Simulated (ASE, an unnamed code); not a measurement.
# Forces and charges in random wurtzite alloy of AlN and GaN (72 atoms), part 2 of 2

Wanted: forces, charges and levels of random wurtzite alloy of AlN and GaN (72 atoms).

unnamed code; Kohn-Sham DFT, PBEsol, PAW (set soft_2), plane waves.

The cell: 32 Ga, 36 N and 4 Al. The host structure and its lattice constant were typed by rule, without a check against the phase diagram. Sampling is at Γ alone, for a cell whose shortest periodic width is 8 Å.

So far: The structure; Plane-wave single point.

### Step 2. Plane-wave single point (continued)

Valence density in the ac plane at fractional y = 0.000, with atoms of Ga and N and Al within 0.2 Å of it. It is the smooth field of the valence electrons, not physical close to the nuclei.

Values in e/Å³, 13 rows by 16 columns, each cell a mean:
```
 7  1  0  0  0  0  0  0  0  0  6  4  0  0  0  4
 1  0  0  0  1  2  1  0  0  0  1  1  0  0  0  1
 3  1  0  0  2  3  1  0  0  1  3  2  1  0  1  2
 1  0  0  0  0  1  0  0  0  0  1  0  0  0  0  0
 0  0  0  0  0  0  0  0  0  0  0  0  0  0  0  0
 2  0  0  0  1  3  1  0  0  0  3  1  0  0  0  1
20  1  0  0  3 25  3  0  0  1 20  9  0  0  0  9
 1  0  0  0  0  1  0  0  0  0  1  1  0  0  0  1
 3  1  0  0  1  3  1  0  0  1  3  2  0  0  0  2
 2  1  0  0  1  2  1  0  0  1  2  1  0  0  0  2
 0  0  0  0  0  0  0  0  0  0  0  0  0  0  0  0
 0  0  0  0  0  0  0  0  0  0  0  0  0  0  0  0
16  1  0  0  0  0  0  0  0  1 15  8  1  0  0  7
```
Columns run along a (9.5 Å), rows up along c (10.3 Å). Atoms in or near the plane, at fractional coordinates: Ga at (0.00, 0.00), N at (0.00, 0.31), Ga at (0.00, 0.50), N at (0.00, 0.81), Al at (0.34, 0.00), N at (0.33, 0.31), Ga at (0.33, 0.50), N at (0.33, 0.81), Ga at (0.67, 0.00), N at (0.67, 0.31), Ga at (0.67, 0.50), N at (0.67, 0.81).

Mean Löwdin charges: Al +1.10, Ga +0.76, N -0.76 e. The charge on N changes by -0.067 e for each Al neighbour that takes the place of another kind, on average.

### Step 3. Local order

These statistics describe the geometry on which the runs were made.

Density 5.80 g/cm³, 11.31 Å³ an atom.

g(r), total and by pair (bins of 0.2 Å):

```
r (Å)  total    N-N  N-Ga  N-Al  Ga-Ga  Ga-Al  Al-Al
 1.80   0.25   0.00  0.56  0.00   0.00   0.00   0.00
 2.00   4.52   0.00  8.99  9.55   0.00   0.00   0.00
 2.20   0.00   0.00  0.00  0.00   0.00   0.00   0.00
 2.40   0.00   0.00  0.00  0.00   0.00   0.00   0.00
 2.60   0.00   0.00  0.00  0.00   0.00   0.00   0.00
 2.80   0.00   0.00  0.00  0.00   0.00   0.00   0.00
 3.00   0.01   0.00  0.00  0.00   0.07   0.00   0.00
 3.20   5.77  10.71  0.87  0.86  10.63  10.96   8.15
 3.40   0.00   0.00  0.00  0.00   0.00   0.00   0.00
 3.60   0.52   0.00  1.04  1.00   0.00   0.00   0.00
 3.80   2.40   0.00  4.79  4.83   0.00   0.00   0.00
 4.00   0.00   0.00  0.00  0.00   0.00   0.00   0.00
 4.20   0.00   0.00  0.00  0.00   0.00   0.00   0.00
 4.40   1.18   1.90  0.51  0.68   1.65   2.15   2.02
 4.60   1.49   0.78  2.13  1.97   1.08   0.12   3.96
 4.80   0.98   0.00  1.94  2.09   0.00   0.00   0.00
 5.00   0.71   0.00  1.44  1.29   0.00   0.00   0.00
 5.20   0.34   0.68  0.00  0.00   0.66   0.76   0.00
 5.40   1.25   2.50  0.00  0.00   2.45   2.79   0.00
 5.60   1.43   2.85  0.00  0.00   2.81   3.23   0.00
 5.80   1.16   0.00  2.33  2.31   0.00   0.00   0.00
 6.00   1.66   2.75  0.63  0.55   2.60   2.75   2.19
 6.20   0.22   0.21  0.16  0.24   0.34   0.33   0.00
 6.40   1.31   1.31  1.32  1.33   1.31   1.31   0.99
 6.60   1.77   0.00  3.52  3.67   0.00   0.00   0.00
 6.80   0.33   0.00  0.67  0.53   0.00   0.00   0.00
 7.00   0.58   0.92  0.27  0.27   0.90   0.71   1.63
 7.20   1.13   1.22  1.02  1.01   1.28   1.09   3.19
```

Bonds by pair of elements; cutoffs follow the first minimum of g(r), held within bounds set by covalent radii, and pairs that aren't listed don't count as bonded:

```
pair A-B  cutoff (Å)  bonds  mean length (Å)  spread (Å)  shortest (Å)  B about A  A about B
    N-Ga        2.38    128             1.94       0.026          1.87       3.56          4
    N-Al        2.38     16             1.94       0.022          1.90      0.444          4
```

How many atoms have how many bonded neighbours:

```
element  mean   4
     Al     4   4
     Ga     4  32
      N     4  36
```

Bond angles, per cent of each kind in bins of 5°:

```
angle (°)  N-Ga-N  Ga-N-Ga  Al-N-Ga  N-Al-N
  100–105     0.5      0.0      0.0     0.0
  105–110    66.1     71.8     56.8    70.8
  110–115    33.3     28.2     43.2    29.2
```

Bond angles (no mean is given where the spread exceeds 20°):

```
  angle  count  mean (°)  spread (°)
 N-Ga-N    192       110         1.3
Ga-N-Ga    170       109         1.3
Al-N-Ga     44       110         1.3
 N-Al-N     24       110         1.2
Al-N-Al      2       110         0.1
```

Rings of the network by King's shortest-path rule, up to 12 atoms, one path for each pair of neighbours; H, halogens, alkali and alkaline-earth atoms are left out, and the last column divides by all other atoms, bonded or not:

```
ring size (atoms)  rings  per network atom
                6    142              1.97
```

For some of the pairs, g(r) has its first main peak near 3.18 Å (N-N), 1.94 Å (N-Ga), 1.94 Å (N-Al), 3.17 Å (Ga-Ga) and 3.18 Å (Ga-Al). With the cutoffs above, all Al atoms have 4, all Ga atoms have 4 and all N atoms have 4 bonded neighbours. The N-Ga-N angle averages 110° with a spread of 1.3°. All rings counted have 6 atoms.

The surroundings of N16, whose charge lies farthest from its element's mean, nearest first, numbered as they follow in the input and with coordinates relative to it.

```
atom      x      y      z  distance (Å)  bonds  Löwdin charge (e)     Fx     Fy  Fz (eV/Å)
 N16   0.00   0.00   0.00          0.00      4              -0.87   1.12   0.43      -0.22
Ga55  -1.53  -0.95  -0.59          1.89      4               0.76  -1.03   0.53      -0.62
Al15  -0.01   1.79  -0.63          1.90      4               1.10   0.37   0.70      -0.02
 Al7   1.59  -0.92  -0.65          1.95      4               1.10   0.25   0.02       0.44
 Ga9  -0.01   0.01   1.96          1.96      4               0.77   0.50  -0.40      -0.36
 N50  -1.56  -0.91   2.56          3.13      4              -0.73  -0.43  -0.14       0.49
 N14   0.01   1.82  -2.56          3.14      4              -0.86   0.56   0.60       0.43
  N6   1.58  -0.91  -2.57          3.15      4              -0.80   0.37   0.09       0.49
 N54  -1.62  -0.90  -2.55          3.15      4              -0.73   0.67  -0.11      -0.15
 N10  -0.03   1.80   2.59          3.15      4              -0.73   0.37   0.66      -0.19
```

The column of bonds counts only the pairs N-Ga within 2.38 Å, N-Al within 2.38 Å; other neighbours, such as metal atoms beside each other in a compound, aren't counted, and periodic images can show an atom twice.

### Step 4. Results

```
free energy per atom                             : -1882.6179 eV/atom
density                                          : 5.8 g/cm³
pressure                                         : -0.05492 GPa
r.m.s. force component                           : 0.44 eV/Å
gap (highest filled to lowest empty level) : 2.022 eV
wall time of the 1 DFT run                       : 7.1 s
```

Filled and empty levels are parted by 2.02 eV at Γ alone; the mesh holds the band edges only if they fold onto it, so the gap at this level can be narrower or closed, while semilocal functionals tend to narrow gaps against experiment. With the cutoffs above, all Al atoms have 4, all Ga atoms have 4 and all N atoms have 4 bonded neighbours.

**Limits.** The geometry was built by rule, was displaced at random and isn't relaxed at this level: its force components are 0.44 eV/Å r.m.s.

Wall times in the study that this comes from, which may hold more runs than are used here (AlGa8N9, 72 atoms), on shared hosts:

| program | run | level | k-mesh | cutoff | hardware | wall time |
| --- | --- | --- | --- | --- | --- | --- |
| ASE | building the cell | – | – | – | 1 thread of Intel Xeon at 2.80GHz (Skylake/Cascade Lake) | 1.9 s |
| unnamed code | SCF and DOS | PBEsol | 1×1×1 | 420 eV | 8 threads of Arm Neoverse V2 | 7.1 s |

[Logs are printed without paths, hosts, clocks, repeated set-up lines and the standing remarks that a program may print on its own settings, such as how far it seeks lower states.]

[Hosts, paths, dates, database ids (printed as entryN), source tags and the programs' standing remarks are cut or masked in the printed files.]
